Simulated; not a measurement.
# YCoO2 in a distorted infinite layer structure: Hubbard U from linear response

Wanted: U for Co in YCoO2 in a distorted infinite layer structure without fitting to experiment, with its cost and its spread between recipes.

Main program and level: unnamed code; functionals named at each step; plane waves, U on orthogonalised atomic orbitals unless named otherwise, collinear spin, no spin–orbit coupling.

### Step 1. Starting point

Symmetry: Pmmm, No. 47, orthorhombic system. Conventional cell: a = 3.124 Å, b = 3.773 Å, c = 3.791 Å, α = 90.00°, β = 90.00°, γ = 90.00°. Nearest to Y lie 8 O at 2.45 to 2.46 Å. Co has 4 O at 1.89 to 1.90 Å nearest. Nearest to O lie 2 Co at 1.89 Å and 4 Y at 2.46 Å. O has 2 Co at 1.90 Å and 4 Y at 2.45 Å nearest. infinite layer prototype, lattice guessed from radii. Farther neighbours and most contacts between anions are not listed.

This cell was built for the study (infinite layer prototype, lattice guessed from radii), not taken from an experiment; the compound need not form in this structure.

The cell was relaxed beforehand under PBEsol with U = 4.2 eV on Co d, ortho-atomic projectors, from parallel moments.

### Step 2. The magnetic state

The response depends on the magnetic state, so a state is chosen first, with a typed U.

One start converged, under PBE with U = 3.57 eV on Co d, ortho-atomic projectors.

The input, input.yaml:

```yaml
crystal:
  lattice:
    - [3.773429765, 0.0, 1.0e-09]
    - [0.0, 3.791049192, 0.0]
    - [-1.0e-09, 0.0, 3.124241943]
  atoms:
    - { symbol: "Y", position: [0.5, 0.5, 0.5] }
    - { symbol: Co, position: [0.0, 0.0, 0.0], spin: 3.0 }
    - { symbol: O, position: [0.5, 0.0, 0.0] }
    - { symbol: O, position: [0.0, 0.5, 0.0] }
magnetization:
  spin_polarized: true
kpoints:
  mp_grid: { grid: [7, 7, 8] }
hamiltonian:
  xc: pbe
  hubbard:
    sites: [{ species: Co, l: d, u_eff: 3.57 }]
    projectors: ortho-atomic
scf:
  occupations: { method: fermi_dirac, width: 0.05 }
output:
  eigenvalues: true
```

The run is started by

```
$ dft run input.yaml --threads 4 --pin off --max-ram 8192MiB --backend cpu --events-out ev --progress --plain --runs-dir out
```

Numbers of over 12 decimals in the logs are rounded to 6 here.

The program printed:

```text
Engine: dft, aarch64-unknown-linux-gnu
Pseudopotentials: kind: paw
Pseudopotential: Y, paw, valence charge 11, recommended cutoff 420 eV (normal), Y.paw
Pseudopotential: Co, paw, valence charge 17, recommended cutoff 420 eV (normal), Co.paw
Pseudopotential: O, paw, valence charge 6, recommended cutoff 420 eV (normal), O.paw
Functional definition: PBE
  parameter kappa = 0.804
  parameter beta = 0.066725
  exchange = pbe_x(kappa = kappa, mu = beta*pi^2/3)
  correlation = pbe_c(beta = beta)
Crystal: 4 atoms, lattice volume = 44.693 Å³
Basis set: ecut = 420 eV, 879 PW (Γ)
Bands: 26, of which v1, the nominal top of the filled ones, is band 20 counted from 1 (19 counted from 0)
Symmetry: 8 space group operations
Space group: Pmmm (ITA 47), of the structure as read, at distance tolerance 3.5e-5 Å
Magnetic group: BNS 47.249 (UNI 347), of the structure as read, at distance tolerance 3.5e-5 Å
k-points: 80 of 392
Non-local potential: Y, projectors of the file, l = 0: 3, l = 1: 2, l = 2: 2, l = 3: 1
Non-local potential: Co, projectors of the file, l = 0: 3, l = 1: 2, l = 2: 3, l = 3: 1
Non-local potential: O, projectors of the file, l = 0: 2, l = 1: 2, l = 2: 1
PAW form: soft (Blöchl's): semilocal exchange-correlation on the pseudo side does not see the compensation charge
PAW one-centre angular grid: Y, 590 points (default); XC on 64 Gauss nodes
PAW one-centre angular grid: Co, 590 points (default); XC on 64 Gauss nodes
PAW one-centre angular grid: O, 110 points (default); XC on 64 Gauss nodes
[...]
Magnetization: 0.0632 μB (20.0316 up, 19.9684 down)
Absolute magnetization: 0.6054 μB (∫|ρ↑−ρ↓|, with the PAW one-centre terms)
Spin contamination: 0.2403 ħ² per cell (⟨S²⟩ above its minimum at these occupations)
Per-site moments (μB) at R_I (Å): [(-0.00257991, 1.010407), (0.090956, 0.778270), (0.00445699, 0.778270), (-0.012740, 0.781904)]
Free energy (F): -10111.096214 eV
Harris-Foulkes:  -10111.096214 eV  (|F-HF|=6.18e-11)
Internal energy: -10111.092968 eV  (E = F + TS)
E sigma→0 (E₀):  -10111.094591 eV
Entropy (-TS):   -0.003247 eV (-0.812 meV/atom)
Fermi energy:    15.312965 eV
--- Per-component energies (eV) ---
  E_band       = -314.605934
  E_kinetic    = 1113.736247
  E_local      = -4623.496506  (includes V_loc(G=0)·N_el)
  E_nonlocal   = 611.384975
  E_hartree    = 1906.162115
  E_xc         = -481.393759
  E_vxc        = -594.755334  (∫ρ·V_xc dr)
  E_hubbard    = 1.528911  (on-site DFT+U / exact-exchange correction)
  E_vhub       = -10.935495  (the Hubbard potential's part of the band-sum identity)
  E_paw        = -4662.720413  (= ΣΔE_a)
  E_vpaw       = -622.869120  (= ΣTr[D̂ρ^β])
  E_aug_tail   = 0.004922  (compensation charges beyond the density's cutoff)
  E_ewald      = -3976.299460
  E_smearing   = -0.003247  (= −TS)
  E_closure    = -0.000000  (closes the sum)
  Σ components = -10111.096214   (vs F -10111.096214, Δ=0.00e0)
--- Band table (eV; the first three rows and the last of 232) ---
  k-point 0 ↑: bands = [... 16 lower, 11.7512, 11.8001, 12.8640, 13.1111, 14.8795, 16.1294, 17.6337, 17.8621, ... 2 higher]
  k-point 1 ↑: bands = [... 16 lower, 11.8357, 12.4773, 12.8178, 13.0523, 15.3211, 16.1806, 17.9538, 18.3998, ... 2 higher]
  k-point 2 ↑: bands = [... 16 lower, 11.9229, 12.6731, 12.8853, 13.4370, 16.1431, 16.5981, 18.7852, 18.9067, ... 2 higher]
  k-point 115 ↓: bands = [... 16 lower, 12.7873, 13.6814, 14.3794, 14.4685, 17.7788, 18.6095, 19.1430, 20.1923, ... 2 higher]
Occupation matrices written to <dir>
[key lines of the parts left out:]
SCF converged after 2 iterations
```

Wall time 2.7 min (4 threads of Arm Neoverse V2, shared host); peak memory 1.4 GiB.

Spin moment in the sphere by atom:

```csv
atom,spin moment in the sphere (μB)
Y1,-0.0026
Co2,0.0910
O3,0.0045
O4,-0.0127
```

### Step 3. PBE

A run without U, to see what the plain functional makes of this start.

The input, input.yaml:

```yaml
crystal:
  lattice:
    - [3.773429765, 0.0, 1.0e-09]
    - [0.0, 3.791049192, 0.0]
    - [-1.0e-09, 0.0, 3.124241943]
  atoms:
    - { symbol: "Y", position: [0.5, 0.5, 0.5] }
    - { symbol: Co, position: [0.0, 0.0, 0.0] }
    - { symbol: O, position: [0.5, 0.0, 0.0] }
    - { symbol: O, position: [0.0, 0.5, 0.0] }
kpoints:
  mp_grid: { grid: [7, 7, 9] }
hamiltonian:
  xc: pbe
scf:
  occupations: { method: fermi_dirac, width: 0.05 }
output:
  eigenvalues: true
magnetization:
  spin_polarized: false
```

The program printed:

```text
[...]
Crystal: 4 atoms, lattice volume = 44.693 Å³
Basis set: ecut = 420 eV, 879 PW (Γ)
Bands: 24, of which v1, the nominal top of the filled ones, is band 20 counted from 1 (19 counted from 0)
Symmetry: 8 space group operations
[...]
k-points: 80 of 441
[...]
SCF iter   1: F=—  HF=-10112.890388 eV  |F-HF|=—  |Δ(HF+E_count)|=         —  Δρ=2.07e-2  dr2=6.58e-2  ethr=1.77e-3  ⟨swp⟩=5.8  Hψ=7489  notcnv=0
[...]
SCF iter   8: F=-10112.871750 eV  HF=-10112.871750 eV  |F-HF|=5.81e-8  |Δ(HF+E_count)|=   1.22e-7  Δρ=1.92e-5  dr2=8.03e-8  ethr=2.50e-10  ⟨swp⟩=1.1  Hψ=5811  notcnv=0
SCF 1 converged in 8 iterations: F = -10112.871750 eV  dr2 = 8.03e-8
[...]
SCF converged after 8 iterations
Free energy (F): -10112.871750 eV
[...]
Internal energy: -10112.845378 eV  (E = F + TS)
E sigma→0 (E₀):  -10112.858564 eV
Entropy (-TS):   -0.026371 eV (-6.593 meV/atom)
Fermi energy:    15.379274 eV
[...]
--- Band table (eV; the first three rows and the last of 80) ---
  k-point 0: bands = [... 16 lower, 12.1706, 13.1653, 14.2409, 14.2493, 14.8510, 15.1364, 17.6941, 17.9152]
  k-point 1: bands = [... 16 lower, 12.7750, 13.2053, 14.1960, 14.2041, 14.8690, 15.4882, 17.9165, 18.3535]
  k-point 2: bands = [... 16 lower, 13.3092, 13.7653, 14.0668, 14.0747, 14.8955, 16.4152, 18.6098, 18.9336]
  k-point 79: bands = [... 16 lower, 13.8329, 15.1423, 15.2039, 15.3034, 15.8280, 18.1910, 18.4898, 18.6520]
```

Wall time 1.1 s (4 threads); peak memory 0.36 GiB; 3.8 s of CPU time.

Read from the output:

```
magnetization : 0 μB
final state   : non-magnetic
```

Spin is switched off in this run, so a non-magnetic state is imposed, not found.

### Step 4. PBE, one cell

The cheapest recipe shifts the site in the one cell.

input.yaml, as its differences from that of step 3:

```diff
@@ -11,5 +11,8 @@
 kpoints:
-  mp_grid: { grid: [7, 7, 9] }
+  mp_grid: { grid: [5, 5, 6] }
 hamiltonian:
   xc: pbe
+  hubbard:
+    sites: [{ species: Co, l: d, u_eff: linear-response }]
+    projectors: ortho-atomic
 scf:
```

The program printed:

```text
[...]
davidson cushion auto → off  (block headroom 4 ≥ Hubbard manifold empty extent 2; pin scf.eigensolver.cushion to override)
LR-U cycle 1: input U_eff = [0.000] eV
Crystal: 4 atoms, lattice volume = 44.693 Å³
Basis set: ecut = 420 eV, 879 PW (Γ)
Bands: 24, of which v1, the nominal top of the filled ones, is band 20 counted from 1 (19 counted from 0)
Symmetry: 8 space group operations
[...]
k-points: 36 of 150
[...]
SCF iter  20: F=-10112.878493 eV  HF=-10112.878493 eV  |F-HF|=7.28e-12  |Δ(HF+E_count)|=  1.82e-12  Δρ=1.66e-7  dr2=7.92e-12  ethr=1.00e-12  ⟨swp⟩=2.0  Hψ=1605  notcnv=0
SCF 1 converged in 20 iterations: F = -10112.878493 eV  dr2 = 7.92e-12
[...]
eigensolver tolerance schedule: the retry pair's looser diagonalisation over-reported the residual by 0.10 of it (diagonalisation noise at 0.11 of the residual, at the tolerance the schedule requests for it); recorded, not acted on — ethr = c·dr2/N_el stays at c = 1.0e-1
[...]
SCF 2 converged in 11 iterations: F = -10112.780589 eV  dr2 = 4.54e-12
[...]
SCF 3 converged in 12 iterations: F = -10112.976412 eV  dr2 = 3.65e-13
LR-U cycle 1: largest |computed − input| of the U and V asked for = 7.2562 eV
LR-U result after 1 cycle(s), on one cell, whose images are shifted too, at d_alpha = 0.0125 eV:
  orbit [1]: n₀ = 7.8329, χ₀ = -0.3851 eV⁻¹, χ = -0.1015 eV⁻¹, U = 7.256 eV (written back: yes)
Signs of the perturbation — the screened responses to the two lie 0.07 % off their mean on orbit [1]
[...]
SCF 4 converged in 12 iterations: F = -10109.579988 eV  dr2 = 3.71e-8
[...]
SCF converged after 12 iterations
Free energy (F): -10109.579988 eV
[...]
Internal energy: -10109.577110 eV  (E = F + TS)
E sigma→0 (E₀):  -10109.578549 eV
Entropy (-TS):   -0.002878 eV (-0.720 meV/atom)
Fermi energy:    14.731121 eV
[...]
--- Band table (eV; the first three rows and the last of 36) ---
  k-point 0: bands = [... 16 lower, 11.5488, 11.5657, 12.0179, 12.0187, 14.7406, 17.2831, 17.6514, 18.0320]
  k-point 1: bands = [... 16 lower, 11.3433, 11.9509, 11.9516, 12.5441, 15.5539, 17.5749, 18.2413, 18.5882]
  k-point 2: bands = [... 16 lower, 11.1960, 11.6908, 11.6925, 13.6724, 17.4138, 17.6635, 18.6456, 20.0180]
  k-point 35: bands = [... 16 lower, 13.0130, 13.1445, 13.4364, 14.6513, 14.8506, 18.3854, 18.5780, 19.6487]
Occupation matrices written to <dir>
```

Wall time 3.9 s (4 threads); peak memory 0.34 GiB; 13 s of CPU time.

Site by site:

```csv
site,electrons,χ₀ (1/eV),χ (1/eV),U (eV)
Co2,7.833,-0.3851,-0.1015,7.26
```

For Co2 the on-site elements alone give 1/χ₀ − 1/χ = 7.26 eV, the inverses of the full matrices 7.26 eV, and the program reports 7.26 eV. The state, moments and gap printed next belong to the closing SCF at this U.

Numbers from this step:

| Quantity | Value |
| --- | --- |
| magnetization | 0 μB |
| final state | non-magnetic |

U on Co is 7.26 eV. All images of the site are shifted together here, so the value is not converged.

Spin is switched off in this run, so a non-magnetic state is imposed, not found.

### Step 5. PBE, q-mesh 2×2×2

A mesh of wavevectors stands for a supercell in which the shifted site is farther from its images.

input.yaml, as its differences from that of step 4:

```diff
@@ -11,3 +11,3 @@
 kpoints:
-  mp_grid: { grid: [5, 5, 6] }
+  mp_grid: { grid: [6, 6, 6] }
 hamiltonian:
@@ -17,2 +17,3 @@
     projectors: ortho-atomic
+    lr: { qmesh: [2, 2, 2] }
 scf:
```

The program printed:

```text
[...]
LR-U cycle 1: input U_eff = [0.000] eV
Crystal: 4 atoms, lattice volume = 44.693 Å³
Basis set: ecut = 420 eV, 879 PW (Γ)
Bands: 24, of which v1, the nominal top of the filled ones, is band 20 counted from 1 (19 counted from 0)
Symmetry: 8 space group operations
[...]
k-points: 64 of 216
[...]
SCF iter  20: F=-10112.879092 eV  HF=-10112.879092 eV  |F-HF|=1.82e-12  |Δ(HF+E_count)|=  1.82e-12  Δρ=3.60e-8  dr2=5.12e-13  ethr=1.00e-12  ⟨swp⟩=2.0  Hψ=2850  notcnv=0
SCF 1 converged in 20 iterations: F = -10112.879092 eV  dr2 = 5.12e-13
[...]
LR-U reference ψ shed before the perturbed-orbit SCFs — 0.02 GiB of wavefunction and exchange-operator storage released
NSCF: frozen V_eff on 64 k-points
[...]
DFPT response loops at q = (0, 0, 0) (fractional): preconditioner auto → Kerker (q_TF=auto, 2.678 Å⁻¹) (partly filled bands, converged f_vac=0.000); β = 1.00, the filter's whole step (`scf.mixing.beta` (0.50) is not read by the response loops under this deck's `scf.mixing.preconditioner`; to damp them name `kerker` or `kerker_dos`, under which they read `scf.mixing.beta`, and type it under 1.00, their step now; both keys bind the ground state too); Broyden in place of MSR1
[...]
LR-U cycle 1: largest |computed − input| of the U and V asked for = 8.4217 eV
LR-U result after 1 cycle(s), on the 2×2×2 q mesh at shift [0, 0, 0]:
[...]
q = [0.0000, 0.0000, 0.0000], weight 0.1250: sites [1] shifted on 64 pairs of k-points with 32 bands, 7 passes, the loops' stops and last bands leave some 4.3e-5 eV⁻¹ in χ
[...]
SCF 2 converged in 12 iterations: F = -10109.179432 eV  dr2 = 5.05e-8
[...]
SCF converged after 12 iterations
Free energy (F): -10109.179432 eV
[...]
Internal energy: -10109.177852 eV  (E = F + TS)
E sigma→0 (E₀):  -10109.178642 eV
Entropy (-TS):   -0.001580 eV (-0.395 meV/atom)
Fermi energy:    14.474539 eV
[...]
--- Band table (eV; the first three rows and the last of 64) ---
  k-point 0: bands = [... 16 lower, 11.5780, 11.5951, 11.6203, 11.6204, 14.6641, 17.4511, 17.6241, 18.4299]
  k-point 1: bands = [... 16 lower, 11.2582, 11.6578, 11.6659, 12.3333, 15.4919, 18.0686, 18.2395, 18.5475]
  k-point 2: bands = [... 16 lower, 11.0449, 11.4575, 11.4700, 13.3944, 17.3957, 18.2509, 18.6121, 20.0216]
  k-point 63: bands = [... 16 lower, 13.0461, 13.3961, 13.4509, 14.0156, 14.4291, 18.0705, 18.1277, 19.4517]
Occupation matrices written to <dir>
```

Wall time 38 s (4 threads); peak memory 0.47 GiB.

The response of each shell:

```csv
site,electrons,χ₀ (1/eV),χ (1/eV),U (eV)
Co2,7.832,-1.404,-0.1091,8.42
```

For Co2 the on-site elements alone give 1/χ₀ − 1/χ = 8.45 eV, the inverses of the full matrices 8.23 eV, and the program reports 8.42 eV, after an interpolation towards a dense mesh that it makes on unshifted meshes and on single cells of several shells. The state, moments and gap printed next belong to the closing SCF at this U.

This step gave:

| Item | Value |
| --- | --- |
| magnetization | 0 μB |
| final state | non-magnetic |

U on Co is 8.42 eV here against 7.26 eV (+16 %) in the run that differs in the way the response is sampled and in its k-mesh (PBE, one cell), at 11 times its CPU time. Only one of the two values carries the program's interpolation, which is part of the difference.

Spin is switched off in this run, so a non-magnetic state is imposed, not found.

### Step 6. PBE, one cell, from U = 15 eV

This input is changed on purpose, to see how the response run answers a poor choice.

input.yaml, the sections that differ from step 5:

```yaml
kpoints:
  mp_grid: { grid: [7, 7, 8] }
hamiltonian:
  xc: pbe
  hubbard:
    sites: [{ species: Co, l: d, u_eff: linear-response, starting_u: 15.0 }]
    projectors: ortho-atomic
scf:
  occupations: { method: fermi_dirac, width: 0.05 }
  max_iter: 100
# crystal, output, magnetization: as in step 5
```

The program printed:

```text
[...]
LR-U cycle 1: input U_eff = [15.000] eV
Crystal: 4 atoms, lattice volume = 44.693 Å³
Basis set: ecut = 420 eV, 879 PW (Γ)
Bands: 24, of which v1, the nominal top of the filled ones, is band 20 counted from 1 (19 counted from 0)
Symmetry: 8 space group operations
[...]
k-points: 80 of 392
[...]
--- Band table (eV; the first three rows and the last of 80) ---
  k-point 0: bands = [... 16 lower, 11.4135, 11.4919, 11.5934, 11.6104, 14.6256, 17.4825, 17.6095, 18.4953]
  k-point 1: bands = [... 16 lower, 11.2296, 11.6005, 11.6139, 11.9219, 15.1036, 17.9514, 18.0193, 18.5140]
  k-point 2: bands = [... 16 lower, 10.9815, 11.5072, 11.5215, 12.7587, 16.3926, 18.5170, 18.5608, 18.9575]
  k-point 79: bands = [... 16 lower, 12.8514, 12.9459, 13.1933, 14.2591, 14.4745, 18.2223, 18.3451, 19.5188]
Occupation matrices written to <dir>
[key lines of the parts left out:]
SCF converged after 12 iterations
Free energy (F): -10108.981864 eV
Fermi energy:    14.379038 eV
```

Wall time 6.9 s (4 threads); peak memory 0.41 GiB.

The cycle converged. A setting was moved off its sound value on purpose, so this run is a test.

The fault put into the input: a starting U far too large.

It printed U = 9.03 eV for Co.

### Step 7. PBE, shifted q-mesh 2×2×2

A mesh of wavevectors stands for a supercell in which the shifted site is farther from its images; shifted off q = 0, it leaves out the wavevector at which all images move together.

input.yaml, the sections that differ from step 6:

```yaml
kpoints:
  mp_grid: { grid: [8, 8, 8] }
hamiltonian:
  xc: pbe
  hubbard:
    sites: [{ species: Co, l: d, u_eff: linear-response }]
    projectors: ortho-atomic
    lr: { qmesh: [2, 2, 2], qmesh_shift: [0.5, 0.5, 0.5] }
scf:
  occupations: { method: fermi_dirac, width: 0.05 }
# crystal, output, magnetization: as in step 6
```

The program printed:

```text
[...]
LR-U cycle 1: input U_eff = [0.000] eV
Crystal: 4 atoms, lattice volume = 44.693 Å³
Basis set: ecut = 420 eV, 879 PW (Γ)
Bands: 24, of which v1, the nominal top of the filled ones, is band 20 counted from 1 (19 counted from 0)
Symmetry: 8 space group operations
[...]
k-points: 125 of 512
[...]
--- Band table (eV; the first three rows and the last of 125) ---
  k-point 0: bands = [... 16 lower, 11.5689, 11.5859, 11.7310, 11.7312, 14.6863, 17.4190, 17.6320, 18.2855]
  k-point 1: bands = [... 16 lower, 11.3861, 11.7475, 11.7517, 12.0958, 15.1569, 17.7992, 17.9833, 18.4876]
  k-point 2: bands = [... 16 lower, 11.1631, 11.6298, 11.6366, 12.9843, 16.4251, 18.0346, 18.5899, 18.9514]
  k-point 124: bands = [... 16 lower, 13.1130, 13.4572, 13.5116, 14.0148, 14.5124, 18.0757, 18.1329, 19.4628]
Occupation matrices written to <dir>
[key lines of the parts left out:]
SCF converged after 12 iterations
Free energy (F): -10109.300781 eV
Fermi energy:    14.564541 eV
```

Run time: 44 s. Hardware: 4 threads; peak memory 1.3 GiB; 2.8 min of CPU time.

Bare and screened response, and U:

```csv
site,electrons,χ₀ (1/eV),χ (1/eV),U (eV)
Co2,7.833,-1.103,-0.1114,8.07
```

For Co2 the on-site elements alone give 1/χ₀ − 1/χ = 8.07 eV, the inverses of the full matrices 8.07 eV, and the program reports 8.07 eV. The state, moments and gap printed next belong to the closing SCF at this U.

Read from the output:

* magnetization: 0 μB
* final state: non-magnetic

U on Co is 8.07 eV here against 8.42 eV (-4 %) in the run that differs in the way the response is sampled and in its k-mesh (PBE, q-mesh 2×2×2), at 1.2 times its CPU time. Only one of the two values carries the program's interpolation, which is part of the difference.

Spin is switched off in this run, so a non-magnetic state is imposed, not found.

(Part 1 of 3 ends here.)

[Logs and program files are shortened in this print: banners, set-up blocks, solver, clock and traceback lines can be left out without a mark of their own.]

[Logs are printed without paths, hosts, clocks, repeated set-up lines and the standing remarks that a program may print on its own settings, such as how far it seeks lower states.]

[Hosts, paths, dates, database ids (printed as entryN), source tags and the programs' standing remarks are cut or masked in the printed files.]

[Where a cell is said to come from a database of computed structures, the database is the Materials Project.]
